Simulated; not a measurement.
# Simulated STM of Mo(110)-(2x2)-Co surface alloy

What would an STM show on Mo(110)-(2x2)-Co surface alloy at several biases?

Calculated with an electronic-structure code; plane-wave DFT, PBEsol, built-in PAW, in the first sound run; inputs show where later runs differ.

### 1. The starting structure

The cell holds 16 atoms: 15 Mo and 1 Co. Cell: a = 5.456 Å, b = 5.456 Å, c = 23.982 Å, α = 90.0°, β = 90.0°, γ = 70.5°. Vacuum lies along c.

### 2. Relaxing the slab

The structure is relaxed first, because levels and dipoles at a surface follow the positions of the outer atoms.

File input.yaml:

```yaml
crystal:
  lattice:
    - [5.4559600438, 0.0, 0.0]
    - [1.8186533479, 5.1439284598, 0.0]
    - [0.0, 0.0, 23.9821590822]
  atoms:
    - { symbol: Mo, position: [0.0, 0.0, 0.35443014] }
    - { symbol: Mo, position: [0.0, 0.5, 0.35443014] }
    - { symbol: Mo, position: [0.5, 0.0, 0.35443014] }
    - { symbol: Mo, position: [0.5, 0.5, 0.35443014] }
    - { symbol: Mo, position: [0.25, 0.25, 0.447306947] }
    - { symbol: Mo, position: [0.25, 0.75, 0.447306947] }
    - { symbol: Mo, position: [0.75, 0.25, 0.447306947] }
    - { symbol: Mo, position: [0.75, 0.75, 0.447306947] }
    - { symbol: Mo, position: [0.0, 0.0, 0.540183754] }
    - { symbol: Mo, position: [0.0, 0.5, 0.540183754] }
    - { symbol: Mo, position: [0.5, 0.0, 0.540183754] }
    - { symbol: Mo, position: [0.5, 0.5, 0.540183754] }
    - { symbol: Mo, position: [0.25, 0.25, 0.633060561] }
    - { symbol: Mo, position: [0.25, 0.75, 0.633060561] }
    - { symbol: Mo, position: [0.75, 0.25, 0.633060561] }
    - { symbol: Co, position: [0.75, 0.75, 0.64556986], spin: 2.0 }
magnetization:
  spin_polarized: true
kpoints:
  mp_grid: { grid: [6, 6, 1] }
hamiltonian:
  xc: pbesol
scf:
  occupations: { method: fermi_dirac, width: 0.1 }
  convergence: { dr2_threshold: 1.0e-08 }
efield:
  axis: 3
  dipole_correction: true
  ramp_position: 0.97
  ramp_width: 0.06
relax:
  f_tol: 0.015
  max_steps: 90
  constraints: [{ sites: [0, 1, 2, 3, 4, 5, 6, 7] }]
output:
  write_potential: true
  write_density: true
  volumetric_format: npy
```

Started as:

```console
$ dft run input.yaml --threads 4 --pin off --max-ram 12288MiB --backend cpu --events-out ev --progress --plain --runs-dir out
```

Numbers of over 12 decimals in the logs are rounded to 6 here.

Output:

```text
Engine: dft, aarch64-unknown-linux-gnu
Pseudopotentials: kind: paw
Pseudopotential: Mo, paw, valence charge 14, recommended cutoff 420 eV (normal), Mo.paw
Pseudopotential: Co, paw, valence charge 17, recommended cutoff 420 eV (normal), Co.paw
Functional definition: PBEsol
  exchange = pbesol_x
  correlation = pbesol_c
Crystal: 16 atoms, lattice volume = 673.061 Å³
Basis set: ecut = 420 eV, 13133 PW (Γ), exchange–correlation on 80×80×324 points (8 copies of the dense FFT grid, shifted against one another)
Bands: 138, of which v1, the nominal top of the filled ones, is band 114 counted from 1 (113 counted from 0)
Symmetry: 4 space group operations
k-points: 13 of 36
Non-local potential: Mo, projectors of the file, l = 0: 3, l = 1: 2, l = 2: 2, l = 3: 1
Non-local potential: Co, projectors of the file, l = 0: 3, l = 1: 2, l = 2: 3, l = 3: 1
PAW form: soft (Blöchl's): semilocal exchange-correlation on the pseudo side does not see the compensation charge
PAW frozen core: Mo, regenerated for the run's functional, and the local potential with it (the file was generated under x = pbe(κ = 0.804, μ = 0.219515), c = pbe(β = 0.066725))
PAW frozen core: Co, regenerated for the run's functional, and the local potential with it (the file was generated under x = pbe(κ = 0.804, μ = 0.219515), c = pbe(β = 0.066725))
PAW one-centre angular grid: Mo, 590 points (default); XC on 64 Gauss nodes
PAW one-centre angular grid: Co, 590 points (default); XC on 64 Gauss nodes
Initial density: superposition of atomic densities (neutral atoms: chi_scale 0, normalization atom)
Starting moments: Σ|m| = 2 μB on 1 of 16 sites
Initial wavefunctions: pseudopotential atomic-orbital guess
Functional: x = pbesol(κ = 0.804, μ = 0.123457), c = pbesol(β = 0.046)
SCF iter   1: F=—  HF=-78555.352503 eV  |F-HF|=—  |Δ(HF+E_count)|=         —  Δρ=3.35e-2 (↑3.34e-2 ↓3.35e-2)  dr2=7.43e1  dr2_m=7.46e-2  M=2.015 μB ∫|m|=2.307 μB  β_m=1.00  ethr=3.10e-3  p=-0.000 e·Å  D=-2.28e-7 V/Å  ΔV_dip=0.00 eV  dr2_dipole=5.47e-2  V_vac-E_F(+/−)=6.19/6.19 eV  ⟨swp⟩=9.7  Hψ=18468  notcnv=0
Mixer restart at iter 1: flushing history
efield: sawtooth ramp at fractional position 0.9700 (set: `efield.ramp_position`, or a place that a band, a saddle search or an elastic batch's reference lends), width 0.0600; the density the first Hamiltonian is built on has a dipole p = -0.000 e·Å; the dipole correction subtracts the counter field D = -2.28e-7 V/Å, which shifts the + side's vacuum level by +0.00 eV against the − side's; the planar-averaged density in the ramp window peaks in size at 1.2e-6 e/Å³
preconditioner: auto → LDOS  [metal: Δε(μ)=0.007 eV  Ē_g=4.240 eV  σ=0.100 eV  W_gap=0.02  n_scr=120 (ndim 8)  ℏωp=14.2 eV  f_vac=0.547  D(μ)=15.29/eV (n_scr^D=94)]
spin=Collinear: LDOS preconditioning applied to the charge; magnetization (m = ρ↑ − ρ↓) channel mixes plain (no charge-response kernel on spin).
SCF iter   2: F=—  HF=-78546.028927 eV  |F-HF|=—  |Δ(HF+E_count)|=    9.32e0  Δρ=1.95e-2 (↑1.95e-2 ↓1.95e-2)  dr2=2.19e1  dr2_m=3.08e-3  M=1.991 μB ∫|m|=2.463 μB  β_m=0.47  ethr=3.10e-3  p=-0.004 e·Å  D=-1.14e-3 V/Å  ΔV_dip=0.03 eV  dr2_dipole=5.62e-3  V_vac-E_F(+/−)=5.79/5.76 eV  ⟨swp⟩=2.9  Hψ=7309  notcnv=0
density mixer auto → msr1: a metal under ldos (density of states about μ 1.95 of a free-electron gas's, 120 screened modes)
SCF iter   3: F=—  HF=-78542.668176 eV  |F-HF|=—  |Δ(HF+E_count)|=    3.36e0  Δρ=5.67e-3 (↑5.67e-3 ↓5.45e-3)  dr2=4.43e-1  dr2_m=2.26e-2  M=1.962 μB ∫|m|=2.601 μB  β_m=0.59  ethr=3.10e-3  p=0.004 e·Å  D=1.06e-3 V/Å  ΔV_dip=-0.03 eV  dr2_dipole=6.04e-3  V_vac-E_F(+/−)=5.18/5.21 eV  ⟨swp⟩=5.2  Hψ=8660  notcnv=0
SCF iter   4: F=—  HF=-78542.707279 eV  |F-HF|=—  |Δ(HF+E_count)|=   3.91e-2  Δρ=2.16e-3 (↑2.16e-3 ↓1.96e-3)  dr2=6.70e-2  dr2_m=1.08e-2  M=1.916 μB ∫|m|=2.552 μB  β_m=0.63  ethr=1.95e-4  p=0.004 e·Å  D=9.65e-4 V/Å  ΔV_dip=-0.02 eV  dr2_dipole=1.31e-3  V_vac-E_F(+/−)=4.97/4.99 eV  ⟨swp⟩=2.7  Hψ=5959  notcnv=0
SCF iter   5: F=—  HF=-78542.722911 eV  |F-HF|=—  |Δ(HF+E_count)|=         —  Δρ=2.29e-3 (↑1.67e-3 ↓2.29e-3)  dr2=1.15e-2  dr2_m=2.29e-2  M=1.825 μB ∫|m|=2.451 μB  β_m=0.63  ethr=2.95e-5  p=0.006 e·Å  D=1.50e-3 V/Å  ΔV_dip=-0.04 eV  dr2_dipole=2.20e-4  V_vac-E_F(+/−)=4.86/4.90 eV  ⟨swp⟩=2.9  Hψ=7417  notcnv=0
SCF iter   6: F=—  HF=-78542.724977 eV  |F-HF|=—  |Δ(HF+E_count)|=   2.07e-3  Δρ=1.10e-3 (↑9.03e-4 ↓1.10e-3)  dr2=2.09e-3  dr2_m=5.90e-3  M=1.813 μB ∫|m|=2.431 μB  β_m=0.81  ethr=5.07e-6  p=0.005 e·Å  D=1.34e-3 V/Å  ΔV_dip=-0.03 eV  dr2_dipole=2.83e-4  V_vac-E_F(+/−)=4.82/4.85 eV  ⟨swp⟩=2.2  Hψ=5249  notcnv=0
SCF iter   7: F=—  HF=-78542.726269 eV  |F-HF|=—  |Δ(HF+E_count)|=   1.29e-3  Δρ=4.28e-4 (↑2.20e-4 ↓4.28e-4)  dr2=3.15e-3  dr2_m=2.98e-4  M=1.800 μB ∫|m|=2.409 μB  β_m=0.67  ethr=9.19e-7  p=0.003 e·Å  D=9.03e-4 V/Å  ΔV_dip=-0.02 eV  dr2_dipole=9.59e-6  V_vac-E_F(+/−)=4.79/4.81 eV  ⟨swp⟩=2.6  Hψ=6877  notcnv=0
SCF iter   8: F=—  HF=-78542.725645 eV  |F-HF|=—  |Δ(HF+E_count)|=   6.25e-4  Δρ=6.49e-5 (↑4.91e-5 ↓6.49e-5)  dr2=4.01e-5  dr2_m=6.32e-6  M=1.800 μB ∫|m|=2.408 μB  β_m=0.76  ethr=9.19e-7  p=0.004 e·Å  D=9.50e-4 V/Å  ΔV_dip=-0.02 eV  dr2_dipole=8.11e-7  V_vac-E_F(+/−)=4.78/4.80 eV  ⟨swp⟩=2.5  Hψ=6228  notcnv=0
SCF iter   9: F=—  HF=-78542.725704 eV  |F-HF|=—  |Δ(HF+E_count)|=   5.96e-5  Δρ=5.42e-5 (↑1.51e-5 ↓5.42e-5)  dr2=1.56e-5  dr2_m=5.54e-6  M=1.799 μB ∫|m|=2.406 μB  β_m=0.81  ethr=1.77e-8  p=0.003 e·Å  D=8.56e-4 V/Å  ΔV_dip=-0.02 eV  dr2_dipole=3.60e-7  V_vac-E_F(+/−)=4.78/4.80 eV  ⟨swp⟩=3.0  Hψ=7584  notcnv=0
SCF iter  10: F=—  HF=-78542.725711 eV  |F-HF|=—  |Δ(HF+E_count)|=   6.38e-6  Δρ=1.26e-5 (↑1.23e-5 ↓1.26e-5)  dr2=3.02e-6  dr2_m=2.00e-7  M=1.799 μB ∫|m|=2.406 μB  β_m=0.74  ethr=6.86e-9  p=0.003 e·Å  D=8.19e-4 V/Å  ΔV_dip=-0.02 eV  dr2_dipole=2.00e-7  V_vac-E_F(+/−)=4.78/4.80 eV  ⟨swp⟩=3.0  Hψ=6820  notcnv=0
SCF iter  11: F=—  HF=-78542.725710 eV  |F-HF|=—  |Δ(HF+E_count)|=   6.32e-7  Δρ=4.87e-6 (↑4.72e-6 ↓4.87e-6)  dr2=1.86e-7  dr2_m=9.80e-8  M=1.799 μB ∫|m|=2.405 μB  β_m=0.87  ethr=1.33e-9  p=0.003 e·Å  D=8.00e-4 V/Å  ΔV_dip=-0.02 eV  dr2_dipole=6.86e-10  V_vac-E_F(+/−)=4.78/4.79 eV  ⟨swp⟩=3.1  Hψ=7490  notcnv=0
SCF iter  12: F=—  HF=-78542.725711 eV  |F-HF|=—  |Δ(HF+E_count)|=   6.38e-7  Δρ=2.74e-6 (↑2.13e-6 ↓2.74e-6)  dr2=8.53e-8  dr2_m=2.58e-8  M=1.799 μB ∫|m|=2.406 μB  β_m=0.82  ethr=8.20e-11  p=0.003 e·Å  D=7.87e-4 V/Å  ΔV_dip=-0.02 eV  dr2_dipole=1.49e-9  V_vac-E_F(+/−)=4.78/4.79 eV  ⟨swp⟩=3.3  Hψ=8152  notcnv=0
[...]
SCF iter   6: F=—  HF=-78543.770920 eV  |F-HF|=—  |Δ(HF+E_count)|=   2.77e-6  Δρ=4.09e-5 (↑4.09e-5 ↓1.64e-5)  dr2=7.28e-6  dr2_m=4.40e-6  M=1.159 μB ∫|m|=1.595 μB  β_m=0.80  ethr=1.90e-9  p=0.045 e·Å  D=1.21e-2 V/Å  ΔV_dip=-0.29 eV  dr2_dipole=4.48e-7  V_vac-E_F(+/−)=4.52/4.80 eV  ⟨swp⟩=3.0  Hψ=7596  notcnv=0
SCF iter   7: F=—  HF=-78543.770918 eV  |F-HF|=—  |Δ(HF+E_count)|=   2.47e-6  Δρ=1.09e-5 (↑1.09e-5 ↓6.80e-6)  dr2=2.42e-6  dr2_m=2.04e-7  M=1.157 μB ∫|m|=1.592 μB  β_m=0.64  ethr=1.90e-9  p=0.045 e·Å  D=1.21e-2 V/Å  ΔV_dip=-0.29 eV  dr2_dipole=2.24e-8  V_vac-E_F(+/−)=4.51/4.80 eV  ⟨swp⟩=3.0  Hψ=7595  notcnv=0
SCF iter   8: F=—  HF=-78543.770918 eV  |F-HF|=—  |Δ(HF+E_count)|=   2.99e-7  Δρ=3.71e-6 (↑3.71e-6 ↓2.02e-6)  dr2=3.01e-7  dr2_m=1.63e-8  M=1.157 μB ∫|m|=1.592 μB  β_m=0.62  ethr=1.07e-9  p=0.045 e·Å  D=1.21e-2 V/Å  ΔV_dip=-0.29 eV  dr2_dipole=3.25e-9  V_vac-E_F(+/−)=4.51/4.80 eV  ⟨swp⟩=2.3  Hψ=6304  notcnv=0
SCF iter   9: F=—  HF=-78543.770918 eV  |F-HF|=—  |Δ(HF+E_count)|=   2.13e-7  Δρ=8.34e-7 (↑8.34e-7 ↓6.69e-7)  dr2=9.35e-9  dr2_m=1.34e-9  M=1.157 μB ∫|m|=1.592 μB  β_m=0.64  ethr=1.33e-10  p=0.045 e·Å  D=1.21e-2 V/Å  ΔV_dip=-0.29 eV  dr2_dipole=1.10e-11  V_vac-E_F(+/−)=4.51/4.80 eV  ⟨swp⟩=3.1  Hψ=6259  notcnv=0
SCF iter  10: F=—  HF=-78543.770918 eV  |F-HF|=—  |Δ(HF+E_count)|=   1.13e-7  Δρ=1.57e-6 (↑1.57e-6 ↓6.09e-7)  dr2=6.25e-9  dr2_m=6.44e-9  M=1.157 μB ∫|m|=1.592 μB  β_m=0.64  ethr=4.12e-12  p=0.045 e·Å  D=1.21e-2 V/Å  ΔV_dip=-0.29 eV  dr2_dipole=2.02e-10  V_vac-E_F(+/−)=4.51/4.80 eV  ⟨swp⟩=3.0  Hψ=8179  notcnv=0
SCF iter  11: F=—  HF=-78543.770918 eV  |F-HF|=—  |Δ(HF+E_count)|=   7.13e-9  Δρ=7.96e-7 (↑7.96e-7 ↓4.61e-7)  dr2=1.39e-9  dr2_m=2.24e-9  M=1.157 μB ∫|m|=1.592 μB  β_m=0.82  ethr=2.75e-12  p=0.045 e·Å  D=1.21e-2 V/Å  ΔV_dip=-0.29 eV  dr2_dipole=1.51e-13  V_vac-E_F(+/−)=4.51/4.80 eV  ⟨swp⟩=2.3  Hψ=6069  notcnv=0
SCF iter  12: F=-78543.770918 eV  HF=-78543.770918 eV  |F-HF|=5.54e-9  |Δ(HF+E_count)|=   9.20e-9  Δρ=8.51e-7 (↑2.63e-7 ↓8.51e-7)  dr2=7.53e-9  dr2_m=6.20e-10  M=1.157 μB ∫|m|=1.592 μB  ethr=1.00e-12  p=0.045 e·Å  D=1.21e-2 V/Å  ΔV_dip=-0.29 eV  dr2_dipole=1.39e-10  V_vac-E_F(+/−)=4.51/4.80 eV  ⟨swp⟩=6.3  Hψ=23320  notcnv=0
SCF 6 converged in 12 iterations: F = -78543.770918 eV  dr2 = 7.53e-9
relax step   6: F+E_penalty+E_count = -78543.77091848 eV  Δ(F+E_penalty+E_count) = -1.521e-3 eV  max|allowed force component| = 6.489e-3 eV/Å  Δτ_max = 0.0088 Å  (12 SCF iters, accepted)
NSCF: frozen V_eff on 13 k-points
the band table was solved once a step of the walk had ended and its energy, with any forces and stress, was formed, with the checks that follow a solve (14470 applications of the Hamiltonian). They found nothing against the state; the energy, forces and stress were not computed again (output.eigenvalues in the input reference)
WARN: The output density's exchange-correlation potential varies sharply where the density is thin. Do not read a vacuum level from v_tot or v_xc, or from such a field of the output density. On a cell that repeats whose density bears no net charge and no dipole along the vacuum's axis use v_es (v_loc + v_h of the components); under efield.dipole_correction with no amplitude use v_es + v_field, which holds any externa [...]
SCF converged after 12 iterations
Magnetization: 1.1570 μB (114.0785 up, 112.9215 down)
Absolute magnetization: 1.6036 μB (∫|ρ↑−ρ↓|, with the PAW one-centre terms)
Spin contamination: 0.3050 ħ² per cell (⟨S²⟩ above its minimum at these occupations)
Per-site moments (μB) at R_I (Å): [(0.017384, 1.125292), (-0.021753, 1.125292), (-0.021753, 1.125292), (0.017384, 1.125292), (0.013745, 1.107601), (0.00741124, 1.125292), (0.00741124, 1.125292), (-0.00839127, 1.121692), (-0.00190797, 1.066745), (0.020733, 1.025322), (0.020733, 1.025322), (-0.00190797, 1.066745), (-0.014901, 1.064890), (0.052962, 1.066745), (0.052962, 1.066745), (1.029836, 1.025322)]
Free energy (F): -78543.770918 eV
Harris-Foulkes:  -78543.770918 eV  (|F-HF|=5.54e-9)
Internal energy: -78543.246874 eV  (E = F + TS)
E sigma→0 (E₀):  -78543.508896 eV
Entropy (-TS):   -0.524045 eV (-32.753 meV/atom)
Fermi energy:    4.727066 eV
Dipole field:    D = 0.012082 V/Å  (p = 0.044940 e·Å, saw-weighted, corrected)
Work function:   Φ+ = 4.5148 eV   Φ− = 4.8046 eV
Levels:          The Fermi level and band energies are counted from a zero that moves with the ramp; work functions are not
--- Per-component energies (eV) ---
  E_band       = -4702.294182
  E_kinetic    = 7049.155603
  E_local      = -291797.553422  (includes V_loc(G=0)·N_el)
  E_nonlocal   = 2635.298205
  E_hartree    = 141844.867422
  E_xc         = -2878.097008
  E_vxc        = -3610.661848  (∫ρ·V_xc dr)
  E_paw        = -48642.407399  (= ΣΔE_a)
  E_vpaw       = -2668.744213  (= ΣTr[D̂ρ^β])
  E_aug_tail   = 0.000635  (compensation charges beyond the density's cutoff)
  E_efield     = 0.000271  (sawtooth field / dipole correction)
  E_vefield    = 0.466135  (∫n·V_field dr)
  E_ewald      = 113242.160910
  E_core_change = 3.327909  (= ΣΔE_core)
  E_smearing   = -0.524045  (= −TS)
  E_closure    = -0.000000  (closes the sum)
  Σ components = -78543.770918   (vs F -78543.770918, Δ=0.00e0)
--- Forces (eV/Å), atoms counted from 1 ---
  atom   1  Mo     0.01276255     0.00902449     0.81127144
  atom   2  Mo    -0.04055158     0.05734860     0.82449596
  atom   3  Mo     0.04055158    -0.05734860     0.82449596
  atom   4  Mo    -0.01276255    -0.00902449     0.81127144
  atom   5  Mo     0.00000000    -0.00000000    -0.77751522
  atom   6  Mo     0.00000000     0.00000000    -0.84659413
  atom   7  Mo     0.00000000     0.00000000    -0.84659413
  atom   8  Mo     0.00000000     0.00000000    -0.79664093
  atom   9  Mo    -0.00410035    -0.00289939     0.00017707
  atom  10  Mo    -0.00458828     0.00648881     0.00449748
  atom  11  Mo     0.00458828    -0.00648881     0.00449748
  atom  12  Mo     0.00410035     0.00289939     0.00017707
  atom  13  Mo    -0.00000000     0.00000000    -0.00607534
  atom  14  Mo    -0.00000000    -0.00000000    -0.00281804
  atom  15  Mo     0.00000000     0.00000000    -0.00281804
  atom  16  Co    -0.00000000     0.00000000    -0.00186981
  max |Σ_I F_I| component: 4.17e-5 eV/Å
--- Band table (eV; the first three rows and the last of 26) ---
  k-point 0 ↑: bands = [... 110 lower, 5.2168, 5.4223, 5.5576, 5.6000, 5.6244, 5.6914, 5.7766, 5.9322, ... 20 higher]
  k-point 1 ↑: bands = [... 110 lower, 4.9883, 5.1696, 5.2041, 5.2812, 5.3904, 5.4337, 5.5314, 5.6440, ... 20 higher]
  k-point 2 ↑: bands = [... 110 lower, 4.3692, 4.4376, 4.5655, 4.6128, 4.8739, 4.9857, 5.1226, 5.3012, ... 20 higher]
  k-point 12 ↓: bands = [... 110 lower, 3.9941, 4.0023, 4.0282, 4.0637, 4.2254, 4.3413, 4.5352, 4.6243, ... 20 higher]
--- Relaxed structure (6 steps of the walk, 6 accepted, 0 SCFs on fresh bases) ---
  F+E_penalty+E_count = -78543.77091848 eV   max|allowed force component| = 6.489e-3 eV/Å
  atoms:
    - { symbol: Mo, position: [0.0, 0.0, 0.35443014] }
    - { symbol: Mo, position: [0.0, 0.5, 0.35443014] }
    - { symbol: Mo, position: [0.5, 0, 0.35443014] }
    - { symbol: Mo, position: [0.500000, 0.500000, 0.35443014] }
    - { symbol: Mo, position: [0.250000, 0.250000, 0.447306947] }
    - { symbol: Mo, position: [0.25, 0.750000, 0.447306947] }
    - { symbol: Mo, position: [0.750000, 0.250000, 0.447306947] }
    - { symbol: Mo, position: [0.750000, 0.750000, 0.447306947] }
    - { symbol: Mo, position: [-0.0042441, -0.0042441, 0.540288] }
    - { symbol: Mo, position: [0.00465114, 0.495349, 0.538857] }
    - { symbol: Mo, position: [0.495349, 0.00465114, 0.538857] }
    - { symbol: Mo, position: [0.504244, 0.504244, 0.540288] }
    - { symbol: Mo, position: [0.250000, 0.250000, 0.625074] }
    - { symbol: Mo, position: [0.25, 0.750000, 0.625799] }
    - { symbol: Mo, position: [0.750000, 0.250000, 0.625799] }
    - { symbol: Co, position: [0.750000, 0.750000, 0.618023] }
```

Wall time 12 min (4 threads of Arm Neoverse V1, shared host); peak memory 2.9 GiB.

Relaxation path:

| step | energy less that of the first step (eV) | largest force component (eV/Å) |
| --- | --- | --- |
| 1 | 0.0000 | 1.7630 |
| 2 | -0.6168 | 1.4979 |
| 3 | -0.8827 | 0.9641 |
| 4 | -1.0276 | 0.2322 |
| 5 | -1.0437 | 0.0699 |
| 6 | -1.0452 | 0.0065 |

The run keeps the 4 symmetry operations that it works with, so distortions that break them were not tested.

The atoms that moved most (Å):

| atom | dx | dy | dz | length |
| --- | --- | --- | --- | --- |
| Co16 | 0.000 | 0.000 | -0.661 | 0.661 |
| Mo13 | 0.000 | 0.000 | -0.192 | 0.192 |
| Mo14 | 0.000 | 0.000 | -0.174 | 0.174 |
| Mo15 | 0.000 | 0.000 | -0.174 | 0.174 |
| Mo11 | -0.017 | 0.024 | -0.032 | 0.043 |
| Mo10 | 0.017 | -0.024 | -0.032 | 0.043 |
| Mo12 | 0.031 | 0.022 | 0.002 | 0.038 |
| Mo9 | -0.031 | -0.022 | 0.002 | 0.038 |

The relaxed structure:

```cif
data_structure
_symmetry_space_group_name_H-M 'P 1'
_symmetry_Int_Tables_number 1
_cell_length_a 5.4560
_cell_length_b 5.4560
_cell_length_c 23.9822
_cell_angle_alpha 90.000
_cell_angle_beta 90.000
_cell_angle_gamma 70.529
_cell_volume 673.06
loop_
_atom_site_label
_atom_site_type_symbol
_atom_site_fract_x
_atom_site_fract_y
_atom_site_fract_z
_atom_site_occupancy
Mo1 Mo 0.00000 0.00000 0.35443 1
Mo2 Mo 0.00000 0.50000 0.35443 1
Mo3 Mo 0.50000 0.00000 0.35443 1
Mo4 Mo 0.50000 0.50000 0.35443 1
Mo5 Mo 0.25000 0.25000 0.44731 1
Mo6 Mo 0.25000 0.75000 0.44731 1
Mo7 Mo 0.75000 0.25000 0.44731 1
Mo8 Mo 0.75000 0.75000 0.44731 1
Mo9 Mo 0.99576 0.99576 0.54029 1
Mo10 Mo 0.00465 0.49535 0.53886 1
Mo11 Mo 0.49535 0.00465 0.53886 1
Mo12 Mo 0.50424 0.50424 0.54029 1
Mo13 Mo 0.25000 0.25000 0.62507 1
Mo14 Mo 0.25000 0.75000 0.62580 1
Mo15 Mo 0.75000 0.25000 0.62580 1
Co16 Co 0.75000 0.75000 0.61802 1
```

This step gave:

| Quantity | Value |
| --- | --- |
| energy at zero smearing | -78543.5089 eV |
| total moment | 1.157 μB |
| work function, upper face | 4.515 eV |
| work function, lower face | 4.805 eV |
| dipole along the normal | 0.04494 e·Å |
| step between the vacuum levels | -0.2898 eV |

Site moment by atom:

| atom | site moment (μB) |
| --- | --- |
| Mo1 | 0.02 |
| Mo2 | -0.02 |
| Mo3 | -0.02 |
| Mo4 | 0.02 |
| Mo5 | 0.01 |
| Mo6 | 0.01 |
| Mo7 | 0.01 |
| Mo8 | -0.01 |
| Mo9 | 0.00 |
| Mo10 | 0.02 |
| Mo11 | 0.02 |
| Mo12 | 0.00 |
| Mo13 | -0.01 |
| Mo14 | 0.05 |
| Mo15 | 0.05 |
| Co16 | 1.03 |

The relaxation took 6 steps and lowered the energy by 1.0 eV; the largest force on the free atoms ends at 0.0065 eV/Å.

The work function of the upper face is 4.51 eV.

(Continued in part 2 of 4.)

[Logs are printed without paths, hosts, clocks, repeated set-up lines and the standing remarks that a program may print on its own settings, such as how far it seeks lower states.]

[Hosts, paths, dates, database ids (printed as entryN), source tags and the programs' standing remarks are cut or masked in the printed files.]
